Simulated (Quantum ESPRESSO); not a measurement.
# puckered SnS, 1 layer, stepped through strain along the second axis, part 3 of 6

Aim: how the results for puckered SnS, 1 layer change with strain along the second axis.

Quantum ESPRESSO 7.5; plane-wave DFT, PBE, GBRV ultrasoft pseudopotentials.

So far. Step 2 (Variable-cell relaxation of the reference):  The last row is no step: it is a fresh SCF in the final cell with a new plane-wave basis, +23 meV from the row before, a sign that the cell is biased by the basis (Pulay stress). Step 3 (Relaxing the ions, -4 %): The relaxation lowers the energy by 3 meV an atom.

## (5) Potential by pp.x, -4 %

plot_num = 11 writes the bare and Hartree potential, from which vacuum levels or, in a crystal, the mean potential are read.

m0.pot.in reads:

```
&inputpp
  prefix = 'm0.scf'
  outdir = './out'
  filplot = 'm0.pot.dat'
  plot_num = 11
/
```

Launch:

```console
$ OMP_NUM_THREADS=1 mpirun -n 4 pp.x -in m0.pot.in > m0.pot.out
```

The log of the run:

```text
[banner, memory and clock lines left out]
Program POST-PROC v.7.5 starts

          URL

     ./out/m0.scf.save/

     IMPORTANT: XC functional enforced from input :
     Exchange-correlation= PBE
                           (   1   4   3   4   0   0   0)
     Any further DFT definition will be discarded
     Please, verify this is what you really want

     negative rho (up, down):  4.820E-05 0.000E+00

     Calling punch_plot, plot_num =  11
     Writing data to file  m0.pot.dat
     Message from routine chdens:
     namelist plot not found or invalid, exiting
```

It took 1.7 s on 4 MPI ranks of Intel Xeon Platinum 8259CL at 2.50GHz (Skylake/Cascade Lake), shared host; peak memory 0.11 GiB; 6.1 s of CPU time.

This step gave:

- slope of the potential above: 1.81e-4 eV/Å
- upper vacuum line continued to the top atoms, over the valence top: 4.374 eV
- slope of the potential below: -1.23e-4 eV/Å
- lower vacuum line continued to the bottom atoms, over the valence top: 4.374 eV
- vacuum level at the upper face over the valence top of the mesh: 4.375 eV
- vacuum level at the lower face over the valence top of the mesh: 4.375 eV

Electrostatic potential energy of an electron; zero at the highest filled level of the SCF mesh. Table of potential energy, planar mean by z:

| z (Å) | potential energy, planar mean (eV) |
| --- | --- |
| 0.0 | 4.37 |
| 0.5 | 4.37 |
| 1.0 | 4.37 |
| 1.5 | 4.37 |
| 2.0 | 4.37 |
| 2.5 | 4.37 |
| 3.0 | 4.37 |
| 3.5 | 4.37 |
| 4.0 | 4.37 |
| 4.5 | 4.35 |
| 5.0 | 4.29 |
| 5.5 | 4.07 |
| 6.0 | 3.20 |
| 6.5 | -0.218 |
| 7.0 | -7.96 |
| 7.5 | -14.7 |
| 8.0 | -9.35 |
| 8.5 | 0.488 |
| 9.0 | 1.56 |
| 9.5 | -6.13 |
| 10.0 | -14.6 |
| 10.5 | -10.3 |
| 11.0 | -2.13 |
| 11.5 | 2.69 |
| 12.0 | 3.93 |
| 12.5 | 4.26 |
| 13.0 | 4.34 |
| 13.5 | 4.37 |
| 14.0 | 4.37 |
| 14.5 | 4.37 |
| 15.0 | 4.37 |
| 15.5 | 4.37 |
| 16.0 | 4.37 |
| 16.5 | 4.37 |
| 17.0 | 4.37 |
| 17.5 | 4.37 |

## (6) Bands along a path, -4 %

Bands along a path place the edges.

m0.bands.in reads:

```
&control
  prefix = 'm0.bands'
  outdir = './out'
  pseudo_dir = './pseudo'
  calculation = 'bands'
/
&system
  ibrav = 0
  nat = 4
  ntyp = 2
  ecutwfc = 40
  ecutrho = 200
  occupations = 'smearing'
  smearing = 'fd'
  degauss = 0.002
  nbnd = 26
/
&electrons
  conv_thr = 1e-07
  mixing_beta = 0.4
  electron_maxstep = 120
  mixing_mode = 'plain'
/
ATOMIC_SPECIES
  Sn  118.7100  sn_pbe_v1.4.uspp.F.UPF
  S   32.0600  s_pbe_v1.4.uspp.F.UPF
CELL_PARAMETERS angstrom
  4.20653114400000 0.00000000000000 0.00000000000000
  0.00000000000000 3.88487897664000 0.00000000000000
  0.00000000000000 0.00000000000000 17.63760000000000
ATOMIC_POSITIONS crystal
  Sn  0.030362402600 0.000000000000 0.414050538000
  S   0.469637597400 0.500000000000 0.439289096800
  S   0.969637597400 0.000000000000 0.560710903200
  Sn  0.530362402600 0.500000000000 0.585949462000
K_POINTS crystal_b
5
  0.0000000000 0.0000000000 0.0000000000 12
  0.5000000000 0.0000000000 0.0000000000 12
  0.5000000000 0.5000000000 0.0000000000 12
  0.0000000000 0.5000000000 0.0000000000 12
  0.0000000000 0.0000000000 0.0000000000 1
```

Launch:

```console
$ cp -r out/m0.scf.save out/m0.bands.save
$ cp out/m0.scf.xml out/m0.bands.xml
$ OMP_NUM_THREADS=1 mpirun -n 4 pw.x -nk 4 -in m0.bands.in > m0.bands.out
```

The log of the run:

```text
[banner, memory and clock lines left out]
Program PWSCF v.7.5 starts

          URL

     Atomic positions and unit cell read from directory:
     ./out/m0.bands.save/

     Message from routine setup:
     using ibrav=0 with symmetry is DISCOURAGED, use correct ibrav instead

     G-vector sticks info

     bravais-lattice index     =            0
     lattice parameter (alat)  =       7.9492  a.u.
     unit-cell volume          =    1945.0810 (a.u.)^3
     number of atoms/cell      =            4
     number of atomic types    =            2
     number of electrons       =        40.00
     number of Kohn-Sham states=           26
     kinetic-energy cutoff     =      40.0000  Ry
     charge density cutoff     =     200.0000  Ry
     Exchange-correlation=  SLA  PW   PBX  PBC
                           (   1   4   3   4   0   0   0)

     celldm(1)=   7.949192  celldm(2)=   0.000000  celldm(3)=   0.000000
     celldm(4)=   0.000000  celldm(5)=   0.000000  celldm(6)=   0.000000

     crystal axes: (cart. coord. in units of alat)
               a(1) = (   1.000000   0.000000   0.000000 )
               a(2) = (   0.000000   0.923535   0.000000 )
               a(3) = (   0.000000   0.000000   4.192908 )

     reciprocal axes: (cart. coord. in units 2 pi/alat)
               b(1) = (  1.000000  0.000000  0.000000 )
               b(2) = (  0.000000  1.082796  0.000000 )
               b(3) = (  0.000000  0.000000  0.238498 )

     PseudoPot. # 1 for Sn read from file:
     ./pseudo/sn_pbe_v1.4.uspp.F.UPF
     Pseudo is Ultrasoft + core correction, Zval = 14.0
     Generated by new atomic code, or converted to UPF format
     Using radial grid of  891 points,  6 beta functions with:
                l(1) =   0
                l(2) =   0
                l(3) =   1
                l(4) =   1
                l(5) =   2
                l(6) =   2
     Q(r) pseudized with  8 coefficients,  rinner =    1.350   1.350   1.350
                                                       1.350   1.350

     PseudoPot. # 2 for S  read from file:
     ./pseudo/s_pbe_v1.4.uspp.F.UPF
     Pseudo is Ultrasoft + core correction, Zval =  6.0
     Generated by new atomic code, or converted to UPF format
     Using radial grid of  907 points,  6 beta functions with:
                l(1) =   0
                l(2) =   0
                l(3) =   1
                l(4) =   1
                l(5) =   2
                l(6) =   2
     Q(r) pseudized with  8 coefficients,  rinner =    1.300   1.300   1.300
                                                       1.300   1.300

     atomic species   valence    mass     pseudopotential
     Sn               14.00   118.71000     Sn( 1.00)
     S                 6.00    32.06000     S ( 1.00)

      4 Sym. Ops. (no inversion) found ( 2 have fractional translation)

   Cartesian axes

     site n.     atom                  positions (alat units)
         1        Sn     tau(   1) = (   0.0303624   0.0000000   1.7360760  )
         2        S      tau(   2) = (   0.4696376   0.4617675   1.8418990  )
         3        S      tau(   3) = (   0.9696376   0.0000000   2.3510095  )
         4        Sn     tau(   4) = (   0.5303624   0.4617675   2.4568325  )

     number of k points=    49  Fermi-Dirac smearing, width (Ry)=  0.0020
                       cart. coord. in units 2pi/alat
        k(    1) = (   0.0000000   0.0000000   0.0000000), wk =   0.0408163
        k(    2) = (   0.0416667   0.0000000   0.0000000), wk =   0.0408163
        k(    3) = (   0.0833333   0.0000000   0.0000000), wk =   0.0408163
        k(    4) = (   0.1250000   0.0000000   0.0000000), wk =   0.0408163
        k(    5) = (   0.1666667   0.0000000   0.0000000), wk =   0.0408163
        k(    6) = (   0.2083333   0.0000000   0.0000000), wk =   0.0408163
        k(    7) = (   0.2500000   0.0000000   0.0000000), wk =   0.0408163
        k(    8) = (   0.2916667   0.0000000   0.0000000), wk =   0.0408163
        k(    9) = (   0.3333333   0.0000000   0.0000000), wk =   0.0408163
        k(   10) = (   0.3750000   0.0000000   0.0000000), wk =   0.0408163
        k(   11) = (   0.4166667   0.0000000   0.0000000), wk =   0.0408163
        k(   12) = (   0.4583333   0.0000000   0.0000000), wk =   0.0408163
        k(   13) = (   0.5000000   0.0000000   0.0000000), wk =   0.0408163
        k(   14) = (   0.5000000   0.0451165   0.0000000), wk =   0.0408163
        k(   15) = (   0.5000000   0.0902330   0.0000000), wk =   0.0408163
        k(   16) = (   0.5000000   0.1353495   0.0000000), wk =   0.0408163
        k(   17) = (   0.5000000   0.1804660   0.0000000), wk =   0.0408163
        k(   18) = (   0.5000000   0.2255825   0.0000000), wk =   0.0408163
        k(   19) = (   0.5000000   0.2706990   0.0000000), wk =   0.0408163
        k(   20) = (   0.5000000   0.3158155   0.0000000), wk =   0.0408163
        k(   21) = (   0.5000000   0.3609320   0.0000000), wk =   0.0408163
        k(   22) = (   0.5000000   0.4060485   0.0000000), wk =   0.0408163
        k(   23) = (   0.5000000   0.4511650   0.0000000), wk =   0.0408163
        k(   24) = (   0.5000000   0.4962815   0.0000000), wk =   0.0408163
        k(   25) = (   0.5000000   0.5413980   0.0000000), wk =   0.0408163
        k(   26) = (   0.4583333   0.5413980   0.0000000), wk =   0.0408163
        k(   27) = (   0.4166667   0.5413980   0.0000000), wk =   0.0408163
        k(   28) = (   0.3750000   0.5413980   0.0000000), wk =   0.0408163
        k(   29) = (   0.3333333   0.5413980   0.0000000), wk =   0.0408163
        k(   30) = (   0.2916667   0.5413980   0.0000000), wk =   0.0408163
        k(   31) = (   0.2500000   0.5413980   0.0000000), wk =   0.0408163
        k(   32) = (   0.2083333   0.5413980   0.0000000), wk =   0.0408163
        k(   33) = (   0.1666667   0.5413980   0.0000000), wk =   0.0408163
        k(   34) = (   0.1250000   0.5413980   0.0000000), wk =   0.0408163
        k(   35) = (   0.0833333   0.5413980   0.0000000), wk =   0.0408163
        k(   36) = (   0.0416667   0.5413980   0.0000000), wk =   0.0408163
        k(   37) = (   0.0000000   0.5413980   0.0000000), wk =   0.0408163
        k(   38) = (   0.0000000   0.4962815   0.0000000), wk =   0.0408163
        k(   39) = (   0.0000000   0.4511650   0.0000000), wk =   0.0408163
        k(   40) = (   0.0000000   0.4060485   0.0000000), wk =   0.0408163
        k(   41) = (   0.0000000   0.3609320   0.0000000), wk =   0.0408163
        k(   42) = (   0.0000000   0.3158155   0.0000000), wk =   0.0408163
        k(   43) = (   0.0000000   0.2706990   0.0000000), wk =   0.0408163
        k(   44) = (   0.0000000   0.2255825   0.0000000), wk =   0.0408163
[...]
4.6335   4.6335

          k = 0.5000 0.4963 0.0000 (  8300 PWs)   bands (ev):

   -21.2954 -21.2954 -21.2450 -21.2450 -21.2208 -21.2208 -21.2047 -21.2047
   -21.1848 -21.1848 -12.2369 -12.2369  -6.4097  -6.4097  -4.9768  -4.9768
    -3.6656  -3.6656  -1.9038  -1.9038   3.2297   3.2297   4.0584   4.0584
     4.5187   4.5187

          k = 0.5000 0.5414 0.0000 (  8280 PWs)   bands (ev):

   -21.2959 -21.2959 -21.2445 -21.2445 -21.2209 -21.2209 -21.2047 -21.2047
   -21.1846 -21.1846 -12.2266 -12.2266  -6.3839  -6.3839  -4.9903  -4.9903
    -3.7365  -3.7365  -1.8977  -1.8977   3.2657   3.2657   4.0745   4.0745
     4.4624   4.4624

          k = 0.4583 0.5414 0.0000 (  8266 PWs)   bands (ev):

   -21.2956 -21.2956 -21.2446 -21.2446 -21.2210 -21.2210 -21.2048 -21.2048
   -21.1846 -21.1846 -12.2329 -12.2329  -6.4102  -6.4102  -4.9655  -4.9655
    -3.6866  -3.6866  -1.9006  -1.9006   3.2379   3.2379   4.0252   4.0252
     4.5192   4.5192

          k = 0.4167 0.5414 0.0000 (  8278 PWs)   bands (ev):

   -21.2947 -21.2947 -21.2448 -21.2448 -21.2212 -21.2212 -21.2051 -21.2051
   -21.1845 -21.1845 -12.2512 -12.2512  -6.4835  -6.4835  -4.8902  -4.8902
    -3.5458  -3.5458  -1.9075  -1.9075   3.1495   3.1495   3.9356   3.9356
     4.6269   4.6269

          k = 0.3750 0.5414 0.0000 (  8278 PWs)   bands (ev):

   -21.2932 -21.2932 -21.2453 -21.2453 -21.2216 -21.2216 -21.2057 -21.2057
   -21.1844 -21.1844 -12.2800 -12.2800  -6.5898  -6.5898  -4.7638  -4.7638
    -3.3363  -3.3363  -1.9129  -1.9129   2.9968   2.9968   3.8475   3.8475
     4.7226   4.7226

          k = 0.3333 0.5414 0.0000 (  8318 PWs)   bands (ev):

   -21.2912 -21.2912 -21.2459 -21.2459 -21.2221 -21.2221 -21.2063 -21.2063
   -21.1843 -21.1843 -12.3168 -12.3168  -6.7137  -6.7137  -4.5883  -4.5883
    -3.0868  -3.0868  -1.9051  -1.9051   2.7864   2.7864   3.7488   3.7488
     4.7809   4.7809

          k = 0.2917 0.5414 0.0000 (  8326 PWs)   bands (ev):

   -21.2889 -21.2889 -21.2467 -21.2467 -21.2228 -21.2228 -21.2070 -21.2070
   -21.1841 -21.1841 -12.3587 -12.3587  -6.8418  -6.8418  -4.3686  -4.3686
    -2.8350  -2.8350  -1.8610  -1.8610   2.5289   2.5289   3.6205   3.6205
     4.7840   4.7840

          k = 0.2500 0.5414 0.0000 (  8318 PWs)   bands (ev):

   -21.2864 -21.2864 -21.2477 -21.2477 -21.2234 -21.2234 -21.2076 -21.2076
   -21.1839 -21.1839 -12.4026 -12.4026  -6.9647  -6.9647  -4.1121  -4.1121
    -2.6300  -2.6300  -1.7443  -1.7443   2.2348   2.2348   3.4641   3.4641
     4.6996   4.6996

          k = 0.2083 0.5414 0.0000 (  8298 PWs)   bands (ev):

   -21.2838 -21.2838 -21.2488 -21.2488 -21.2241 -21.2241 -21.2081 -21.2081
   -21.1837 -21.1837 -12.4455 -12.4455  -7.0758  -7.0758  -3.8288  -3.8288
    -2.5054  -2.5054  -1.5363  -1.5363   1.9219   1.9219   3.2950   3.2950
     4.4960   4.4960

          k = 0.1667 0.5414 0.0000 (  8304 PWs)   bands (ev):

   -21.2814 -21.2814 -21.2498 -21.2498 -21.2247 -21.2247 -21.2086 -21.2086
   -21.1836 -21.1836 -12.4845 -12.4845  -7.1709  -7.1709  -3.5335  -3.5335
    -2.4405  -2.4405  -1.2792  -1.2792   1.6242   1.6242   3.1232   3.1232
     4.1927   4.1927

          k = 0.1250 0.5414 0.0000 (  8298 PWs)   bands (ev):

   -21.2794 -21.2794 -21.2508 -21.2508 -21.2253 -21.2253 -21.2089 -21.2089
   -21.1834 -21.1834 -12.5173 -12.5173  -7.2471  -7.2471  -3.2505  -3.2505
    -2.3927  -2.3927  -1.0492  -1.0492   1.3966   1.3966   2.9412   2.9412
     3.8593   3.8593

          k = 0.0833 0.5414 0.0000 (  8278 PWs)   bands (ev):

   -21.2778 -21.2778 -21.2517 -21.2517 -21.2257 -21.2257 -21.2091 -21.2091
   -21.1833 -21.1833 -12.5421 -12.5421  -7.3027  -7.3027  -3.0192  -3.0192
    -2.3275  -2.3275  -0.9180  -0.9180   1.3024   1.3024   2.7276   2.7276
     3.5802   3.5802

          k = 0.0417 0.5414 0.0000 (  8288 PWs)   bands (ev):

   -21.2767 -21.2767 -21.2522 -21.2522 -21.2259 -21.2259 -21.2092 -21.2092
   -21.1832 -21.1832 -12.5576 -12.5576  -7.3364  -7.3364  -2.8803  -2.8803
    -2.2408  -2.2408  -0.8987  -0.8987   1.3470   1.3470   2.4986   2.4986
     3.4139   3.4139

          k = 0.0000 0.5414 0.0000 (  8278 PWs)   bands (ev):

   -21.2764 -21.2764 -21.2524 -21.2524 -21.2260 -21.2260 -21.2093 -21.2093
   -21.1832 -21.1832 -12.5628 -12.5628  -7.3477  -7.3477  -2.8378  -2.8378
    -2.1943  -2.1943  -0.9123  -0.9123   1.4027   1.4027   2.3829   2.3829
     3.3619   3.3619

          k = 0.0000 0.4963 0.0000 (  8296 PWs)   bands (ev):

   -21.2762 -21.2760 -21.2532 -21.2524 -21.2278 -21.2242 -21.2099 -21.2086
   -21.1842 -21.1825 -12.7064 -12.4347  -7.4753  -7.1679  -2.9759  -2.7684
    -2.3058  -2.0854  -1.0599  -0.7351   1.1602   1.7104   2.2827   2.5454
     3.0731   3.6650

          k = 0.0000 0.4512 0.0000 (  8272 PWs)   bands (ev):

   -21.2754 -21.2751 -21.2548 -21.2533 -21.2296 -21.2224 -21.2103 -21.2078
   -21.1856 -21.1822 -12.8588 -12.3281  -7.5465  -6.9419  -3.1467  -2.7982
    -2.4066  -2.0001  -1.1282  -0.5969   1.0330   2.0484   2.2673   2.6176
     2.9635   3.9340

          k = 0.0000 0.4060 0.0000 (  8285 PWs)   bands (ev):

   -21.2741 -21.2738 -21.2572 -21.2550 -21.2313 -21.2207 -21.2105 -21.2068
   -21.1871 -21.1821 -13.0136 -12.2467  -7.5603  -6.6773  -3.3278  -2.9056
    -2.5163  -1.9507  -1.1013  -0.5665   1.0772   2.2835   2.3428   2.5320
     3.2137   4.1027

          k = 0.0000 0.3609 0.0000 (  8279 PWs)   bands (ev):

   -21.2723 -21.2722 -21.2600 -21.2575 -21.2331 -21.2192 -21.2105 -21.2056
   -21.1888 -21.1823 -13.1649 -12.1919  -7.5201  -6.3819  -3.5062  -3.0447
    -2.6471  -1.9395  -1.0031  -0.6542   1.2943   2.0968   2.5059   2.8406
     3.5702   4.1140

          k = 0.0000 0.3158 0.0000 (  8301 PWs)   bands (ev):

   -21.2711 -21.2703 -21.2625 -21.2606 -21.2348 -21.2180 -21.2102 -21.2041
   -21.1906 -21.1825 -13.3079 -12.1617  -7.4337  -6.0642  -3.6741  -3.1886
    -2.7846  -1.9613  -0.8695  -0.8128   1.6288   1.8675   2.7442   3.1984
     3.9724   4.0123

          k = 0.0000 0.2707 0.0000 (  8279 PWs)   bands (ev):

   -21.2721 -21.2683 -21.2640 -21.2633 -21.2365 -21.2172 -21.2098 -21.2023
   -21.1922 -21.1828 -13.4385 -12.1515  -7.3133  -5.7339  -3.8263  -3.3254
    -2.9111  -2.0061  -0.9998  -0.7278   1.6576   2.0287   3.0371   3.5239
     3.8785   4.3977

          k = 0.0000 0.2256 0.0000 (  8301 PWs)   bands (ev):

   -21.2751 -21.2685 -21.2653 -21.2619 -21.2381 -21.2166 -21.2091 -21.2004
   -21.1937 -21.1830 -13.5535 -12.1556  -7.1737  -5.4020  -3.9592  -3.4487
    -3.0154  -2.0629  -1.1929  -0.5949   1.4741   2.4586   3.3461   3.7614
     3.7715   4.8204

          k = 0.0000 0.1805 0.0000 (  8279 PWs)   bands (ev):

   -21.2788 -21.2718 -21.2635 -21.2599 -21.2395 -21.2163 -21.2084 -21.1986
   -21.1950 -21.1833 -13.6506 -12.1681  -7.0311  -5.0822  -4.0700  -3.5548
    -3.0927  -2.1214  -1.3806  -0.4804   1.3197   2.8803   3.5278   3.8360
     3.8399   4.7709

          k = 0.0000 0.1353 0.0000 (  8267 PWs)   bands (ev):

   -21.2821 -21.2749 -21.2618 -21.2580 -21.2408 -21.2162 -21.2078 -21.1969
   -21.1960 -21.1834 -13.7279 -12.1834  -6.9013  -4.7925  -4.1564  -3.6406
    -3.1433  -2.1736  -1.5541  -0.3893   1.1963   3.1890   3.6045   3.7529
     4.0962   4.6544

          k = 0.0000 0.0902 0.0000 (  8287 PWs)   bands (ev):

   -21.2848 -21.2773 -21.2604 -21.2564 -21.2418 -21.2161 -21.2072 -21.1967
   -21.1956 -21.1836 -13.7840 -12.1975  -6.7980  -4.5573  -4.2149  -3.7037
    -3.1716  -2.2134  -1.7012  -0.3240   1.1058   3.2498   3.5984   3.8644
     4.3085   4.5735

          k = 0.0000 0.0451 0.0000 (  8295 PWs)   bands (ev):

   -21.2865 -21.2789 -21.2596 -21.2553 -21.2425 -21.2161 -21.2069 -21.1972
   -21.1948 -21.1836 -13.8180 -12.2071  -6.7317  -4.4103  -4.2383  -3.7423
    -3.1843  -2.2375  -1.8040  -0.2850   1.0503   3.2328   3.4733   4.1090
     4.4124   4.5258

          k = 0.0000 0.0000 0.0000 (  8285 PWs)   bands (ev):

   -21.2871 -21.2794 -21.2593 -21.2549 -21.2427 -21.2161 -21.2067 -21.1973
   -21.1945 -21.1837 -13.8293 -12.2105  -6.7089  -4.3689  -4.2348  -3.7553
    -3.1878  -2.2453  -1.8417  -0.2720   1.0316   3.2232   3.4269   4.1936
     4.4504   4.5101

     XML data file, pseudopotentials, collected wavefunctions

                                        0.00s GPU  (     852 calls)
```

Wall time 51 s (4 MPI ranks); peak memory 0.44 GiB; 3.4 min of CPU time.

Read from the output:

- valence top, on the run's zero: -0.1621 eV

Band numbers count within the set of bands kept for display. The electronic bands at the labelled points (eV, zero at the highest filled level of the SCF mesh; v1 is the highest filled band, c1 the lowest empty one):

| point | v4 | v3 | v2 | v1 | c1 | c2 | c3 | c4 |
| --- | --- | --- | --- | --- | --- | --- | --- | --- |
| Γ | -3.03 | -2.08 | -1.68 | -0.11 | 1.19 | 3.39 | 3.59 | 4.36 |
| halfway | -2.63 | -1.53 | -0.70 | -0.56 | 1.86 | 2.45 | 3.57 | 3.71 |
| X | -1.78 | -1.78 | -0.42 | -0.42 | 2.18 | 2.18 | 3.15 | 3.15 |
| halfway | -2.39 | -2.39 | -1.43 | -1.43 | 2.57 | 2.57 | 4.05 | 4.05 |
| S | -3.57 | -3.57 | -1.74 | -1.74 | 3.43 | 3.43 | 4.24 | 4.24 |
| halfway | -2.47 | -2.47 | -1.58 | -1.58 | 2.40 | 2.40 | 3.63 | 3.63 |
| Y | -2.03 | -2.03 | -0.75 | -0.75 | 1.56 | 1.56 | 2.54 | 2.54 |
| halfway | -2.75 | -1.84 | -0.84 | -0.57 | 1.82 | 2.19 | 3.20 | 3.69 |
| Γ | -3.03 | -2.08 | -1.68 | -0.11 | 1.19 | 3.39 | 3.59 | 4.36 |

Along this path the valence top lies near X and the conduction bottom at Γ.

(Part 3 of 6 ends here.)

[Logs are printed without paths, hosts, clocks, repeated set-up lines and the standing remarks that a program may print on its own settings, such as how far it seeks lower states.]

[Hosts, paths, dates, database ids (printed as entryN), source tags and the programs' standing remarks are cut or masked in the printed files.]

[Maps of the electrostatic potential energy from the unnamed code leave out the sawtooth potential of an applied field or a dipole correction, so their vacuum need not be flat; planar profiles and work functions include it.]
